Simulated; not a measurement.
## SnGe monolayer: optical mode 2 E to A'' single part against strain, fitted and tested on a withheld row

System: SnGe monolayer, 1 Ge and 1 Sn in the cell. From the study “SnGe monolayer under uniaxial strain along a, the zigzag direction, with the width clamped”.

Method: DFT PBEsol, scalar-relativistic, plane waves, PAW; PAW set soft_1. Settings shared by all rows: cutoff 420 eV, 9×9×1 k-mesh, Gaussian occupations, smearing width 0.01 eV. The width is clamped, so the contraction across the strain that a free sheet shows is left out. At strain (%) 5 the gap on the mesh is under 0.05 eV, where mesh and smearing no longer suit, so this member is left out. These are harmonic frequencies at zero temperature: anharmonic shifts, linewidths and thermal expansion are left out. Spin-orbit coupling is left out, which can matter for the heavy elements here. The starting cell was built on a prototype and not taken from a measurement. The PAW files were made for PBE; the program adapts parts of them to the functional of the run, but their partial waves stay those of PBE, an approximation that was not tested in this session.

Optical modes are counted from below at rest and tracked from member to member by their patterns, and modes that stay within 0.3 cm⁻¹ of each other stand once; members with a gap under 0.05 eV are left out; the cell is clamped and the atoms are relaxed; all runs use 9×9×1 k points and Gaussian smearing of 0.01 eV.

Results; the value marked ? is withheld:

```csv
strain (%),optical mode 2 E to A'' single part (cm⁻¹)
-3,245.98
-2,242.69
-1,239.11
0,235.22
1,231.19
2,?
3,222.47
4,217.89
```

**Question.** Fit the rows given and predict the optical mode 2 E to A'' single part at strain = 2 %.

**Law.** A mode that keeps its pattern shifts smoothly with strain, linearly at first; a cubic holds the slope and its change. In symbols, ω = c0 + c1 x + c2 x² + c3 x³, x in %, with optical mode 2 E to A'' single part in cm⁻¹.

**Fit.** Least squares on 7 rows gives c0 = 235.25, c1 = -3.9648, c2 = -0.11377 and c3 = 0.005031.

```csv
strain (%),computed,fit,computed − fit
-3,245.98,245.985,-0.005
-2,242.69,242.684,0.006
-1,239.11,239.096,0.014
0,235.22,235.250,-0.030
1,231.19,231.176,0.014
3,222.47,222.468,0.002
4,217.89,217.892,-0.002
```

At zero strain the mode shifts by -3.96 cm⁻¹, or -1.69 %, for each percent of strain.

**Prediction.** At strain = 2 % the law predicts 226.906 cm⁻¹. The computed value is 226.92 cm⁻¹, 0.014 above the prediction (under 0.1 % of it). The row lies between fitted rows, so this is an interpolation. The miss is about equal to the rms residual of the fit, 0.014.

Wall times in the study that this comes from, which may hold more runs than are used here (PBEsol, SnGe, 2 atoms, k-mesh 9×9×1, cutoff 420 eV), all on 4 threads of Arm Neoverse V1, shared host:

| run | runs | wall time |
| --- | --- | --- |
| cell relaxation | 2 | 11 to 16 s each |
| DFPT phonons | 8 | 26 to 44 s each |
| relaxation of atoms | 7 | 20 to 23 s each |

[Logs are printed without paths, hosts, clocks, repeated set-up lines and the standing remarks that a program may print on its own settings, such as how far it seeks lower states.]

[Hosts, paths, dates, database ids (printed as entryN), source tags and the programs' standing remarks are cut or masked in the printed files.]
